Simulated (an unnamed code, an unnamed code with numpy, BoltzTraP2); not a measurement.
# Carriers in LuGaP2 (invented, CuAu-ordered zincblende type), part 2 of 3

Wanted: the gap, valleys, effective masses and constant-relaxation-time transport of LuGaP2 (invented, CuAu-ordered zincblende type).

unnamed code; DFT PBEsol, scalar-relativistic, plane waves, PAW.

So far, gap on the ground-state mesh (eV): step 2 (a first look on a coarse mesh) 0.379; step 3 (relaxing cell and atoms, k-mesh 6×6×4) 0.281; step 4 (relaxing cell and atoms, k-mesh 10×10×6, smearing width 0.01 eV) 0.227; step 7 (k-mesh 10×10×6, smearing width 0.01 eV, other band count) 0.227.

## Step 8: Transport from the interpolated bands

The bands are interpolated by star functions and summed on a fine mesh. With rigid bands and one relaxation time τ, the Seebeck coefficient is free of τ and the conductivities scale with it.

This step: DFT PBEsol, scalar-relativistic, plane waves, PAW (unnamed code with numpy post-processing).

This step gave:

- hole density-of-states mass at 300 K: 1.79 m_e, all valleys
- electron density-of-states mass at 300 K: 0.434 m_e, all valleys; rough where light
- gap used: 0.2274 eV

Rigid bands, constant relaxation time; rows that the mesh does not resolve are left out; y agrees with x. Transport, by row, the first 40 of 48 rows:

```
T (K)  doping (cm^-3, + holes)  mu - E_VBM (eV)  S x (uV/K)  S z (uV/K)  sigma/tau x (1/(Ω m s))  sigma/tau z (1/(Ω m s))  kappa_e/tau x (W/(m K s))  kappa_e/tau z (W/(m K s))  S² sigma/tau x (W/(m K² s))  S² sigma/tau z (W/(m K² s))  R_H, B along z (cm³/C)  Lorenz number (1e-8 V²/K²)  conductivity mass (m_e)  minority/majority carriers  mean S with tau ~ 1/DOS (uV/K)
  300                 -1.00e21           0.8653       -21.4        -8.9                  4.83e19                  7.17e19                    3.51e14                    5.26e14                      2.21e10                       5.64e9                -0.00622                        2.43                    0.502                    1.70e-16                            -0.6
  300                 -3.00e20           0.5661         -44       -28.9                  1.42e19                  3.04e19                    1.03e14                    2.16e14                      2.75e10                      2.53e10                 -0.0258                        2.39                    0.432                    6.20e-11                             -15
  300                 -1.00e20           0.3989       -64.7       -57.1                  4.32e18                  1.20e19                    3.08e13                    8.12e13                      1.81e10                      3.90e10                 -0.0633                        2.31                     0.41                     1.20e-7                           -36.9
  300                 -3.00e19           0.2991        -124      -116.4                  1.29e18                  3.90e18                    8.25e12                    2.40e13                      1.99e10                      5.29e10                  -0.209                        2.08                    0.391                     1.90e-5                           -87.5
  300                 -1.00e19           0.2481      -200.5      -193.6                  4.31e17                  1.35e18                    2.61e12                    7.68e12                      1.73e10                      5.05e10                  -0.625                        1.95                    0.383                     4.10e-4                          -156.9
  300                 -3.00e18           0.2087        -293        -288                  1.30e17                  4.13e17                    9.27e11                    2.55e12                      1.12e10                      3.42e10                   -2.05                        2.18                    0.379                      0.0062                          -248.5
  300                 -1.00e18           0.1792      -353.2      -360.7                  4.69e16                  1.47e17                    7.84e11                    1.70e12                       5.85e9                      1.91e10                   -5.46                        4.52                        -                       0.055                          -332.8
  300                 -1.00e17           0.1464      -194.3      -300.4                  1.77e16                  5.00e16                    1.51e12                    3.03e12                       6.67e8                       4.51e9                   -8.02                        23.6                        -                        0.68                          -408.9
  300                  1.00e17           0.1362       -23.7      -178.3                  1.55e16                  4.01e16                    1.70e12                    3.67e12                      8690000                       1.28e9                   -3.45                        33.1                        -                        0.68                          -407.2
  300                  1.00e18           0.1042       436.5       353.8                  2.50e16                  4.78e16                    1.14e12                    3.17e12                       4.76e9                       5.98e9                    7.66                        18.6                        -                       0.057                          -107.4
  300                  3.00e18           0.0768       454.9       441.1                  6.46e16                  1.15e17                    7.41e11                    1.84e12                      1.34e10                      2.24e10                    3.69                        4.53                     1.05                       0.007                           272.2
  300                  1.00e19           0.0448       367.9       366.1                  2.11e17                  3.72e17                    1.29e12                    2.44e12                      2.86e10                      4.99e10                    1.16                         2.1                     1.06                     6.10e-4                           307.2
  300                  3.00e19           0.0134         277       276.6                  6.32e17                  1.11e18                    3.60e12                    6.43e12                      4.85e10                      8.50e10                   0.385                        1.91                     1.07                     6.10e-5                             230
  300                  1.00e20           -0.028       181.8       182.1                  2.09e18                  3.67e18                    1.24e13                    2.18e13                      6.91e10                      1.22e11                   0.114                        1.98                     1.08                     3.70e-6                           139.3
  300                  3.00e20          -0.0832       109.4       109.5                  6.10e18                  1.08e19                    3.94e13                    6.84e13                      7.29e10                      1.29e11                  0.0375                        2.14                     1.11                     1.40e-7                            73.3
  300                  1.00e21            -0.19          58        53.9                  1.92e19                  3.33e19                    1.35e14                    2.27e14                      6.45e10                      9.67e10                  0.0103                        2.31                     1.18                    7.00e-10                            30.9
  600                 -1.00e21           0.8578       -43.2       -31.1                  4.79e19                  7.10e19                    6.96e14                    1.02e15                      8.93e10                      6.85e10                -0.00612                        2.41                    0.507                     1.10e-8                            -5.4
  600                 -3.00e20           0.5562       -81.8       -59.6                  1.42e19                  2.95e19                    2.02e14                    4.02e14                      9.54e10                      1.05e11                 -0.0253                        2.32                    0.437                     1.30e-5                           -30.6
  600                 -1.00e20           0.3848      -126.7      -107.7                  4.41e18                  1.15e19                    6.40e13                    1.45e14                      7.08e10                      1.34e11                 -0.0666                        2.24                    0.416                       0.001                           -73.1
  600                 -3.00e19           0.2727        -191      -179.8                  1.36e18                  3.83e18                    2.60e13                    5.72e13                      4.97e10                      1.24e11                    -0.2                        2.78                    0.398                       0.029                            -147
  600                 -1.00e19           0.2128      -191.9      -207.5                  6.15e17                  1.72e18                    3.00e13                    5.72e13                      2.27e10                      7.39e10                  -0.374                        6.63                        -                        0.22                          -207.4
  600                 -3.00e18            0.184      -122.5      -174.6                  4.46e17                  1.18e18                    3.79e13                    7.21e13                       6.69e9                      3.60e10                  -0.369                        11.9                        -                        0.62                          -233.8
  600                 -1.00e18           0.1754       -85.8      -151.5                  4.16e17                  1.07e18                    4.02e13                    7.77e13                       3.06e9                      2.47e10                  -0.323                        13.8                        -                        0.85                          -239.4
  600                 -1.00e17           0.1715       -66.9      -138.7                  4.05e17                  1.03e18                    4.11e13                    8.02e13                       1.82e9                      1.99e10                  -0.295                        14.7                        -                        0.98                          -241.3
  600                  1.00e17           0.1706       -62.6      -135.7                  4.03e17                  1.02e18                    4.13e13                    8.08e13                       1.58e9                      1.89e10                  -0.288                        14.9                        -                        0.98                          -241.7
  600                  1.00e18           0.1668       -42.3      -121.2                  3.95e17                  9.90e17                    4.21e13                    8.32e13                       7.08e8                      1.45e10                  -0.254                        15.7                        -                        0.86                            -243
  600                  3.00e18           0.1585         5.1       -84.6                  3.84e17                  9.30e17                    4.33e13                    8.79e13                     10100000                       6.65e9                  -0.167                        17.1                        -                        0.63                          -243.9
  600                  1.00e19           0.1327       157.2        59.2                  4.04e17                  8.69e17                    4.21e13                    9.42e13                       9.98e9                       3.04e9                   0.129                        17.7                        -                        0.24                          -222.3
  600                  3.00e19           0.0862         297       254.3                  6.88e17                  1.27e18                    2.98e13                    7.16e13                      6.07e10                      8.21e10                   0.262                        8.27                        -                       0.043                           -51.9
  600                  1.00e20           0.0193       263.3       254.9                  2.02e18                  3.54e18                    3.07e13                    5.77e13                      1.40e11                      2.30e11                   0.106                        2.62                     1.12                      0.0037                           151.3
  600                  3.00e20          -0.0559       185.3       179.5                  5.90e18                  1.02e19                    7.43e13                    1.21e14                      2.02e11                      3.29e11                  0.0357                        2.04                     1.15                     2.90e-4                           126.3
  600                  1.00e21          -0.1745         111       101.1                  1.88e19                  3.14e19                    2.46e14                    3.82e14                      2.31e11                      3.21e11                 0.00986                        2.12                     1.23                     8.80e-6                            58.7
  900                 -1.00e21           0.8447       -66.4       -48.1                  4.74e19                  6.96e19                    1.04e15                    1.48e15                      2.09e11                      1.61e11                -0.00596                        2.41                    0.515                     6.50e-6                           -10.4
  900                 -3.00e20           0.5397      -115.1       -87.4                  1.43e19                  2.85e19                    3.03e14                    5.58e14                      1.89e11                      2.18e11                 -0.0245                        2.26                    0.445                      0.0011                           -48.5
  900                 -1.00e20           0.3631      -165.3      -140.6                  4.73e18                  1.13e19                    1.33e14                    2.53e14                      1.29e11                      2.24e11                 -0.0652                        2.78                        -                       0.031                          -103.3
  900                 -3.00e19           0.2586      -156.5      -158.6                  2.12e18                  5.23e18                    1.45e14                    2.51e14                      5.19e10                      1.32e11                  -0.116                        6.36                        -                        0.29                          -159.2
  900                 -1.00e19           0.2227      -105.8      -132.9                  1.68e18                  4.03e18                    1.71e14                    2.95e14                      1.88e10                      7.11e10                  -0.113                        9.59                        -                        0.66                          -178.4
  900                 -3.00e18           0.2101       -77.8      -115.4                  1.58e18                  3.72e18                    1.80e14                    3.14e14                       9.53e9                      4.95e10                  -0.103                        10.9                        -                        0.88                          -183.8
  900                 -1.00e18           0.2066       -68.9      -109.5                  1.55e18                  3.65e18                    1.82e14                    3.19e14                       7.36e9                      4.37e10                 -0.0992                        11.3                        -                        0.96                          -185.1
  900                 -1.00e17            0.205       -64.8      -106.7                  1.54e18                  3.61e18                    1.83e14                    3.21e14                       6.47e9                      4.12e10                 -0.0974                        11.4                        -                           1                          -185.7
```

Mean of the diagonal. Seebeck coefficient against p-type doping:

```
p-type doping (cm^-3)  300 K (μV/K)  600 K (μV/K)  900 K (μV/K)
               1.0e17         -75.2         -86.9         -77.9
               1.0e18           409         -68.6         -74.2
               3.0e18           450         -24.8         -65.6
               1.0e19           367           124         -33.7
               3.0e19           277           283          60.8
               1.0e20           182           260           223
               3.0e20           109           183           223
               1.0e21          56.6           108           149
```

The density of states has structure finer than the step of the table below, so its rows give means over 0.1 eV, whole bins alone (the curve runs from -1.5 to 1.72 eV). Peaks (eV: height): -1.34: 5.36, -0.90: 6.18, -0.50: 8.06.

The density of states by energy, zero at the valence-band maximum; means over each step:

energy (eV), density of states (states/eV/cell) and a bar:
```
     -1.4       5.04 ######################
     -1.3       4.54 ####################
     -1.2       3.25 ##############
     -1.1       2.63 ###########
     -1.0       2.97 #############
     -0.9       4.12 ##################
     -0.8       1.97 #########
     -0.7       2.42 ###########
     -0.6       5.54 ########################
     -0.5       6.88 ##############################
     -0.4       2.15 #########
     -0.3       1.15 #####
     -0.2       0.83 ####
     -0.1       0.52 ##
      0.0       0.12 #
      0.1       0.00 
      0.2       0.00 
      0.3       0.05 
      0.4       0.08 
      0.5       0.12 #
      0.6       0.17 #
      0.7       0.22 #
      0.8       0.27 #
      0.9       0.34 #
      1.0       0.43 ##
      1.1       0.53 ##
      1.2       0.67 ###
      1.3       1.02 ####
      1.4       1.33 ######
      1.5       1.64 #######
      1.6       2.33 ##########
```

The hot, lightly doped rows show conduction by both carriers. Its onset is set by the gap, which a semilocal level does not get right.

Settings: bands on 14×14×10 points, 1389 star functions (5 a point), sums on 81×81×55; no shift of the gap.

The thermal density-of-states mass of electrons, 0.43 mₑ, agrees with 0.44 mₑ from the curvature and the valley count.

Measured cost of this study's runs, whether or not they are used above (unnamed code, PBEsol, LuGaP2, 4 atoms, cutoff 420 eV), all on 2 threads of AMD EPYC 9R45 (Zen 5), shared host:

| run | k-mesh | dense mesh | runs | wall time |
| --- | --- | --- | --- | --- |
| SCF | 4×4×4 | – | 1 | 1.2 s |
| cell relaxation | 6×6×4 | – | 1 | 8.7 s |
| cell relaxation | 10×10×6 | – | 3 | 15 to 34 s each |
| SCF, dense-mesh levels and bands, from a saved state | 10×10×6 | 14×14×10 | 1 | 12 s |
| SCF and states at listed k-points, from a saved state | 10×10×6 | – | 1 | 12 s |

(Continued in part 3 of 3.)

[Launcher and loader lines and one remark on files are left out of these logs.]

[Logs are printed without paths, hosts, clocks, repeated set-up lines and the standing remarks that a program may print on its own settings, such as how far it seeks lower states.]

[Hosts, paths, dates, database ids (printed as entryN), source tags and the programs' standing remarks are cut or masked in the printed files.]
